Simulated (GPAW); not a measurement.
Planning a run of GPAW 26.7.0 on InSe (GaSe-type monolayer). The input:

```python
import json
import numpy as np
from gpaw.mpi import world
from gpaw.response.g0w0 import G0W0

gw = G0W0('full.gpw',
    filename='gw',
    kpts=[0, 1],
    bands=(17, 21),
    ecut=36,
    nbands=112,
    truncation='2D',
    integrate_gamma='sphere',
    q0_correction=True,
    frequencies={'type': 'nonlinear', 'domega0': 0.15, 'omega2': 15.0},
    eta=0.1,
    nblocksmax=True)
gw.calculate()
res = {mode: {k: v for k, v in r.items() if k != 'sigma_eskwn'}
       for mode, r in gw.all_results.items()}

if world.rank == 0:
    with open('result.json', 'w') as f:
        json.dump(res, f, default=lambda x: x.tolist())
```

```sh
mpirun -n 4 gpaw python run.py
```

The stored states that it reads are on a 6×6×1 mesh. The cell holds 4 atoms: 2 In and 2 Se. Cell: a = 4.068 Å, b = 4.068 Å, c = 16.000 Å, α = 90.0°, β = 90.0°, γ = 120.0°. Vacuum lies along c.

Question: Estimate wall time and host memory on 4 MPI ranks of Arm Neoverse V2, shared host.

It took 39 s; on shared hardware allow 20 s to 78 s. Peak host memory was 1.8 GiB.

The screening grows as filled bands × empty bands × pairs of k points, times the square of the screening basis for the matrix.

[Paths, hosts, dates, memory and timing lines, banners, echoed tables and standing remarks are left out of the program output.]

[Logs are printed without paths, hosts, clocks, repeated set-up lines and the standing remarks that a program may print on its own settings, such as how far it seeks lower states.]

[Runs of the session that timed out or met a known fault of the program may be left out.]

[Hosts, paths, dates, database ids (printed as entryN), source tags and the programs' standing remarks are cut or masked in the printed files.]
